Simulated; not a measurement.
# Simulated STM of V monolayer on Au(111), started ferromagnetic, part 4 of 5

Wanted: filled- and empty-state images of V monolayer on Au(111), started ferromagnetic.

Plane-wave DFT, PBE, built-in PAW (the session's first sound run).

So far, work function, upper face (eV): step 2 (relaxing the slab, PBE) 4.50; step 3 (images and spectra, PBE) 4.48; step 4 (another functional: hamiltonian.xc = "rpbe") 4.36.

In doubt: warnings of the run leave room for a lower electronic state (step 6), so energies may not be the lowest and differences between runs may mislead.

## 5. The same run with other settings

This step: plane-wave DFT, PBE, built-in PAW; Tersoff-Hamann images.

A run with a changed input: it repeats the earlier run that gave the images with kpoints.mp_grid.grid from [12, 24, 1] to [3, 6, 1]; its output block differs too.

The input, input.yaml:

```yaml
crystal:
  lattice:
    - [5.7699913345, 0.0, 0.0]
    - [1.4424978336, 2.4984795376, 0.0]
    - [0.0, 0.0, 26.4223563932]
  atoms:
    - { symbol: Au, position: [0.33333333, 0.66666667, 0.3216972731] }
    - { symbol: Au, position: [0.83333333, 0.66666667, 0.3216972731] }
    - { symbol: Au, position: [0.0, 0.0, 0.4108486365] }
    - { symbol: Au, position: [0.5, 0.0, 0.4108486365] }
    - { symbol: Au, position: [0.1662268235, 0.3341096264, 0.5046651208] }
    - { symbol: Au, position: [0.6662268235, 0.3341096264, 0.5046651208] }
    - { symbol: Au, position: [0.3309291792, 0.6713415953, 0.5994050594] }
    - { symbol: Au, position: [0.8309291792, 0.6713415953, 0.5994050594] }
    - { symbol: V, position: [-0.0027962134, 0.0051440215, 0.6819157329], spin: 3.0 }
    - { symbol: V, position: [0.4972037866, 0.0051440215, 0.6819157329], spin: 3.0 }
magnetization:
  spin_polarized: true
kpoints:
  mp_grid: { grid: [3, 6, 1] }
hamiltonian:
  xc: pbe
scf:
  occupations: { method: fermi_dirac, width: 0.05 }
  convergence: { dr2_threshold: 1.0e-09 }
  n_extra_bands: 22
efield:
  axis: 3
  dipole_correction: true
  ramp_position: 0.97
  ramp_width: 0.06
output:
  band_densities: [{ e_range: [-0.5, 0] }, { e_range: [0, 0.5] }]
  write_potential: true
  write_density: true
  volumetric_format: npy
```

Command:

```
$ dft run input.yaml --threads 4 --pin off --max-ram 12288MiB --backend cpu --events-out ev --progress --plain --runs-dir out
```

Numbers of over 12 decimals in the logs are rounded to 6 here.

Log:

```text
[...]
Crystal: 10 atoms, lattice volume = 380.910 Å³
Basis set: ecut = 420 eV, 7461 PW (Γ)
Bands: 111, of which v1, the nominal top of the filled ones, is band 89 counted from 1 (88 counted from 0)
Symmetry: 2 space group operations
k-points: 10 of 18 (time reversal used)
[...]
Starting moments: Σ|m| = 6 μB on 2 of 10 sites
[...]
SCF iter   1: F=—  HF=-111022.177238 eV  |F-HF|=—  |Δ(HF+E_count)|=         —  Δρ=6.23e-2 (↑5.19e-2 ↓6.23e-2)  dr2=1.13e2  dr2_m=8.17e0  M=1.017 μB ∫|m|=1.219 μB  β_m=0.36  ethr=3.10e-3  p=-0.000 e·Å  D=-3.20e-7 V/Å  ΔV_dip=0.00 eV  dr2_dipole=4.14e1  V_vac-E_F(+/−)=4.90/4.90 eV  ⟨swp⟩=6.8  Hψ=8711  notcnv=0  defer=39
[...]
spin=Collinear: Resta preconditioning applied to the charge; magnetization (m = ρ↑ − ρ↓) channel mixes plain (no charge-response kernel on spin).
SCF iter   2: F=—  HF=-111023.422002 eV  |F-HF|=—  |Δ(HF+E_count)|=    1.24e0  Δρ=4.94e-2 (↑4.94e-2 ↓2.04e-2)  dr2=3.12e2  dr2_m=2.54e0  M=1.676 μB ∫|m|=1.790 μB  β_m=0.39  ethr=3.10e-3  p=-0.485 e·Å  D=-2.30e-1 V/Å  ΔV_dip=6.08 eV  dr2_dipole=2.04e2  V_vac-E_F(+/−)=8.28/2.19 eV  ⟨swp⟩=2.8  Hψ=3724  notcnv=0  defer=200  κ⁻¹=1.0e0(r=1)
density mixer auto → broyden: gapped, with many states about μ (density of states about μ 1.18 of a free-electron gas's, 72 screened modes)
SCF iter   3: F=—  HF=-111016.352299 eV  |F-HF|=—  |Δ(HF+E_count)|=    7.07e0  Δρ=1.77e-2 (↑1.77e-2 ↓1.73e-2)  dr2=9.10e0  dr2_m=5.99e-1  M=2.832 μB ∫|m|=3.001 μB  β_m=1.00  ethr=3.10e-3  p=-0.096 e·Å  D=-4.55e-2 V/Å  ΔV_dip=1.20 eV  dr2_dipole=1.93e0  V_vac-E_F(+/−)=6.15/4.95 eV  ⟨swp⟩=2.4  Hψ=2983  notcnv=0  defer=199  κ⁻¹=1.0e-2(r=2)
[...]
SCF iter  30: F=-111015.442488 eV  HF=-111015.442488 eV  |F-HF|=1.25e-9  |Δ(HF+E_count)|=  1.02e-10  Δρ=2.30e-7 (↑8.36e-8 ↓2.30e-7)  dr2=9.10e-10  dr2_m=7.11e-11  M=3.560 μB ∫|m|=3.954 μB  ethr=1.00e-12  p=0.050 e·Å  D=2.37e-2 V/Å  ΔV_dip=-0.63 eV  dr2_dipole=3.77e-10  V_vac-E_F(+/−)=4.46/5.08 eV  ⟨swp⟩=12.5  Hψ=8797  notcnv=0
SCF 1 converged in 30 iterations: F = -111015.442488 eV  dr2 = 9.10e-10
[...]
SCF iter   3: F=—  HF=-111015.449792 eV  |F-HF|=—  |Δ(HF+E_count)|=   4.93e-1  Δρ=2.79e-3 (↑2.79e-3 ↓1.21e-3)  dr2=7.68e-1  dr2_m=2.57e-3  M=3.599 μB ∫|m|=4.014 μB  ethr=5.62e-7  p=0.051 e·Å  D=2.40e-2 V/Å  ΔV_dip=-0.63 eV  dr2_dipole=3.70e-1  V_vac-E_F(+/−)=4.47/5.10 eV  ⟨swp⟩=1.0  Hψ=5920  notcnv=0
an SCF towards the filling of the open d shells in which the orbitals that avoid the neighbouring atoms hold both spins ahead of the others, with the run's symmetry operations kept, reached no lower state that the run goes on to. This is no proof of a minimum
Symmetry: 1 space group operations
[...]
SCF iter   4: F=—  HF=-111015.625426 eV  |F-HF|=—  |Δ(HF+E_count)|=   5.55e-1  Δρ=4.51e-4 (↑4.51e-4 ↓3.05e-4)  dr2=9.26e-3  dr2_m=1.21e-4  M=0.012 μB ∫|m|=5.063 μB  ethr=1.45e-6  p=0.020 e·Å  D=9.41e-3 V/Å  ΔV_dip=-0.25 eV  dr2_dipole=6.81e-4  V_vac-E_F(+/−)=4.83/5.08 eV  ⟨swp⟩=1.2  Hψ=7523  notcnv=0
this SCF's setup event announced max_iter 4: a cap that the engine derives, which gives way to 167 iterations because this look along open shells stands lower than the state that it set out from. From here on the SCF can send more iterations than it announced.
SCF iter   5: F=—  HF=-111015.625256 eV  |F-HF|=—  |Δ(HF+E_count)|=   1.70e-4  Δρ=4.63e-5 (↑2.29e-5 ↓4.63e-5)  dr2=3.20e-5  dr2_m=1.34e-6  M=0.001 μB ∫|m|=5.056 μB  ethr=5.62e-7  p=0.020 e·Å  D=9.69e-3 V/Å  ΔV_dip=-0.26 eV  dr2_dipole=7.14e-6  V_vac-E_F(+/−)=4.82/5.07 eV  ⟨swp⟩=1.1  Hψ=4814  notcnv=0
[...]
SCF iter  15: F=-111015.625258 eV  HF=-111015.625258 eV  |F-HF|=4.37e-11  |Δ(HF+E_count)|=  5.82e-11  Δρ=1.72e-8 (↑1.72e-8 ↓1.57e-8)  dr2=4.68e-11  dr2_m=3.41e-13  M=-0.000 μB ∫|m|=5.057 μB  ethr=1.00e-12  p=0.020 e·Å  D=9.70e-3 V/Å  ΔV_dip=-0.26 eV  dr2_dipole=2.50e-11  V_vac-E_F(+/−)=4.82/5.08 eV  ⟨swp⟩=1.0  Hψ=4520  notcnv=0
SCF 2 converged in 15 iterations: F = -111015.625258 eV  dr2 = 4.68e-11
[...]
SCF iter   2: F=-111015.625258 eV  HF=-111015.625258 eV  |F-HF|=0.00e0  |Δ(HF+E_count)|=  1.46e-11  Δρ=1.16e-8 (↑1.16e-8 ↓1.08e-8)  dr2=2.59e-11  dr2_m=1.13e-13  M=-0.000 μB ∫|m|=5.057 μB  ethr=1.00e-12  p=0.020 e·Å  D=9.70e-3 V/Å  ΔV_dip=-0.26 eV  dr2_dipole=1.40e-11  V_vac-E_F(+/−)=4.82/5.08 eV  ⟨swp⟩=8.2  Hψ=5317  notcnv=0
SCF 3 converged in 2 iterations: F = -111015.625258 eV  dr2 = 2.59e-11
[...]
SCF iter   5: F=—  HF=-111015.625397 eV  |F-HF|=—  |Δ(HF+E_count)|=   9.39e-3  Δρ=2.61e-4 (↑1.95e-4 ↓2.61e-4)  dr2=5.59e-3  dr2_m=4.07e-5  M=-0.008 μB ∫|m|=5.063 μB  ethr=5.62e-7  p=0.020 e·Å  D=9.65e-3 V/Å  ΔV_dip=-0.25 eV  dr2_dipole=2.37e-3  V_vac-E_F(+/−)=4.81/5.07 eV  ⟨swp⟩=1.5  Hψ=5221  notcnv=0
[...]
WARN: the starting moments were not kept: 1 of 2 ended reversed and 1 kept their direction, counting a site from 0.1 of the cell's largest site moment. The largest reversed, site 9 (counted from 0, in the order of the report's site_moments_mub), started with +3.0 μB and closes at -2.1e0 μB in its sphere. The net magnetisation is 1.3e-8 μB in size, at most 0.1 of the 6 μB that the starting moments add up to as vectors [...]
[...]
SCF converged after 2 iterations
Magnetization: -0.0000 μB (89.0000 up, 89.0000 down)
Absolute magnetization: 5.0684 μB (∫|ρ↑−ρ↓|, with the PAW one-centre terms)
[...]
Per-site moments (μB) at R_I (Å): [(-0.00329793, 1.190061), (0.00329793, 1.190061), (-0.00737954, 1.190061), (0.00737954, 1.190061), (0.00278896, 1.190061), (-0.00278896, 1.190061), (-0.012879, 1.131443), (0.012879, 1.131443), (2.056969, 1.131443), (-2.056969, 1.131443)]
Free energy (F): -111015.625258 eV
[...]
Internal energy: -111015.549407 eV  (E = F + TS)
E sigma→0 (E₀):  -111015.587332 eV
Entropy (-TS):   -0.075850 eV (-7.585 meV/atom)
Fermi energy:    5.874014 eV
Dipole field:    D = 0.009708 V/Å  (p = 0.020435 e·Å, saw-weighted, corrected)
Work function:   Φ+ = 4.8186 eV   Φ− = 5.0751 eV
[...]
--- Band table (eV; the first three rows and the last of 20) ---
  k-point 0 ↑: bands = [... 85 lower, 4.5678, 4.9320, 5.3419, 5.7360, 5.9086, 6.1673, 6.3777, 6.6044, ... 18 higher]
  k-point 1 ↑: bands = [... 85 lower, 5.0884, 5.1884, 5.6041, 5.6797, 5.8199, 6.0679, 6.4402, 6.7296, ... 18 higher]
  k-point 2 ↑: bands = [... 85 lower, 5.1415, 5.3636, 5.7116, 5.8511, 6.0991, 6.4314, 6.6966, 7.1295, ... 18 higher]
  k-point 9 ↓: bands = [... 85 lower, 4.0885, 4.5302, 4.9016, 5.1707, 5.6326, 5.7305, 5.9261, 6.1698, ... 18 higher]
--- Band densities, each state counted as filled ---
  window                                       electrons  max residual (eV)  cut levels
  e_range: [-0.5, 0]                 2.277778 + 2.277778             1.4e-6           0
  e_range: [0, 0.5]                  1.444444 + 1.444444             1.3e-6           0
```

Run time: 4.7 min. Hardware: 4 threads of Intel Xeon Platinum 8375C at 2.90GHz (Ice Lake), shared host; peak memory 2.3 GiB.

```csv
quantity,this run,earlier run,difference
"work function, upper face (eV)",4.819,4.477,0.34
"work function, lower face (eV)",5.075,5.154,-0.079
dipole along the normal (e·Å),0.02044,0.05392,-0.033
total moment (μB),-1.36e-8,3.503,-3.5
decay constant at -0.5 V (Å⁻¹),1.152,1.204,-0.052
"corrugation at -0.5 V, setpoint from 3 Å (Å)",0.02276,0.04107,-0.018
"corrugation at -0.5 V, setpoint from 3 Å, polarised tip (Å)",0.2180,0.08427,0.13
decay constant at +0.5 V (Å⁻¹),1.103,1.062,0.041
"corrugation at +0.5 V, setpoint from 3 Å (Å)",0.05094,0.01060,0.040
```

What moves beyond 0.01 in its unit (for the dipole 0.5 % and 5e-5 e·Å, for corrugations under 0.1 Å a tenth of their size): total moment (-3.5 μB), dipole along the normal (-0.0335 e·Å), work function, upper face (+0.341 eV), corrugation at -0.5 V, setpoint from 3 Å, polarised tip (+0.134 Å) and corrugation at +0.5 V, setpoint from 3 Å (+0.0403 Å), among others.

The change shows in the results, which are not taken further.

## 6. Varying the input: scf.convergence.dr2_threshold = 1e-08

Another changed input: it repeats the earlier run that gave the images with scf.convergence.dr2_threshold from 1e-09 to 1e-08; its output block differs too.

input.yaml: that of step 5 with these lines changed.

```diff
@@ -19,3 +19,3 @@
 kpoints:
-  mp_grid: { grid: [3, 6, 1] }
+  mp_grid: { grid: [12, 24, 1] }
 hamiltonian:
@@ -24,3 +24,3 @@
   occupations: { method: fermi_dirac, width: 0.05 }
-  convergence: { dr2_threshold: 1.0e-09 }
+  convergence: { dr2_threshold: 1.0e-08 }
   n_extra_bands: 22
```

Log:

```text
[...]
Crystal: 10 atoms, lattice volume = 380.910 Å³
Basis set: ecut = 420 eV, 7461 PW (Γ)
Bands: 111, of which v1, the nominal top of the filled ones, is band 89 counted from 1 (88 counted from 0)
Symmetry: 2 space group operations
k-points: 146 of 288 (time reversal used)
[...]
Starting moments: Σ|m| = 6 μB on 2 of 10 sites
[...]
SCF iter   1: F=—  HF=-111021.976623 eV  |F-HF|=—  |Δ(HF+E_count)|=         —  Δρ=6.20e-2 (↑5.15e-2 ↓6.20e-2)  dr2=1.07e2  dr2_m=8.11e0  M=1.180 μB ∫|m|=1.269 μB  β_m=0.37  ethr=3.10e-3  p=-0.000 e·Å  D=-3.20e-7 V/Å  ΔV_dip=0.00 eV  dr2_dipole=4.01e1  V_vac-E_F(+/−)=4.92/4.92 eV  ⟨swp⟩=6.7  Hψ=127431  notcnv=0  defer=746
[...]
SCF iter  23: F=-111015.714803 eV  HF=-111015.714803 eV  |F-HF|=1.23e-8  |Δ(HF+E_count)|=   2.47e-9  Δρ=4.54e-7 (↑4.54e-7 ↓3.16e-7)  dr2=8.99e-9  dr2_m=8.55e-11  M=3.503 μB ∫|m|=3.620 μB  ethr=2.77e-12  p=0.054 e·Å  D=2.56e-2 V/Å  ΔV_dip=-0.68 eV  dr2_dipole=3.79e-9  V_vac-E_F(+/−)=4.48/5.15 eV  ⟨swp⟩=13.3  Hψ=155150  notcnv=0
SCF 1 converged in 23 iterations: F = -111015.714803 eV  dr2 = 8.99e-9
[...]
SCF iter   6: F=-111015.714803 eV  HF=-111015.714803 eV  |F-HF|=2.07e-9  |Δ(HF+E_count)|=   1.17e-8  Δρ=6.56e-7 (↑6.56e-7 ↓5.53e-7)  dr2=3.75e-9  dr2_m=6.58e-10  M=3.503 μB ∫|m|=3.620 μB  ethr=5.05e-12  p=0.054 e·Å  D=2.56e-2 V/Å  ΔV_dip=-0.68 eV  dr2_dipole=1.86e-13  V_vac-E_F(+/−)=4.48/5.15 eV  ⟨swp⟩=1.0  Hψ=84271  notcnv=0
SCF 2 converged in 6 iterations: F = -111015.714803 eV  dr2 = 3.75e-9
[...]
SCF converged after 23 iterations
Magnetization: 3.5029 μB (90.7515 up, 87.2485 down)
Absolute magnetization: 3.6247 μB (∫|ρ↑−ρ↓|, with the PAW one-centre terms)
[...]
Per-site moments (μB) at R_I (Å): [(-0.00451925, 1.190061), (-0.00451925, 1.190061), (-0.00326277, 1.190061), (-0.00326277, 1.190061), (0.00267202, 1.190061), (0.00267202, 1.190061), (0.016711, 1.131443), (0.016711, 1.131443), (1.373218, 1.131443), (1.373218, 1.131443)]
Free energy (F): -111015.714803 eV
[...]
Internal energy: -111015.651985 eV  (E = F + TS)
E sigma→0 (E₀):  -111015.683394 eV
Entropy (-TS):   -0.062819 eV (-6.282 meV/atom)
Fermi energy:    5.925992 eV
Dipole field:    D = 0.025667 V/Å  (p = 0.054030 e·Å, saw-weighted, corrected)
Work function:   Φ+ = 4.4767 eV   Φ− = 5.1548 eV
[...]
--- Band table (eV; the first three rows and the last of 292) ---
  k-point 0 ↑: bands = [... 85 lower, 4.4475, 4.6469, 5.0737, 5.3571, 5.6514, 5.6519, 5.7436, 6.1196, ... 18 higher]
  k-point 1 ↑: bands = [... 85 lower, 4.3708, 4.6996, 5.0995, 5.3858, 5.6257, 5.6782, 5.8576, 6.0969, ... 18 higher]
  k-point 2 ↑: bands = [... 85 lower, 4.5539, 4.7614, 5.1275, 5.4522, 5.5646, 5.7568, 6.0311, 6.1451, ... 18 higher]
  k-point 145 ↓: bands = [... 85 lower, 5.9518, 6.0319, 6.0319, 6.5674, 6.5674, 7.0945, 7.0945, 7.4412, ... 18 higher]
--- Band densities, each state counted as filled ---
  window                                       electrons  max residual (eV)  cut levels
  e_range: [-0.5, 0]                 2.072917 + 1.406250             6.5e-6           1
  e_range: [0, 0.5]                  2.315972 + 2.361111             9.3e-5           1
```

Run time: 12 min. Hardware: 4 threads; peak memory 10 GiB.

This step gave:

| Property | Result |
| --- | --- |
| energy at zero smearing | -111015.6834 eV |
| total moment | 3.503 μB |
| work function, upper face | 4.477 eV |
| work function, lower face | 5.155 eV |
| dipole along the normal | 0.05403 e·Å |
| decay constant at -0.5 V | 1.204 Å⁻¹ |
| decay constant at +0.5 V | 1.062 Å⁻¹ |
| step between the vacuum levels | -0.6782 eV |

Tip height over the top atom over a1 and a2. Constant current at the density 2.780e-04 e/Å^3, sample bias -0.5 V.

Ten even steps from '0' (2.974 Å) to '9' (3.015 Å):
```
99864345799986434579
99864224689986422468
99863212579986321257
89863101368986310136
78863100257886310025
68864100146886410014
68874200136887420013
57875200035787520003
57886410125788641012
57887531135788753113
57887642235788764223
57888754345788875434
67888765556788876555
67888876666788887666
77888887777788888777
88888888888888888888
98877788899887778889
99877778999987777899
99876667899987666789
99865456899986545689
```
Columns: a1 from 0 to 0.95; rows upwards: a2 from 0 to 0.95.

(Part 4 of 5 ends here.)

[Logs are printed without paths, hosts, clocks, repeated set-up lines and the standing remarks that a program may print on its own settings, such as how far it seeks lower states.]

[Hosts, paths, dates, database ids (printed as entryN), source tags and the programs' standing remarks are cut or masked in the printed files.]
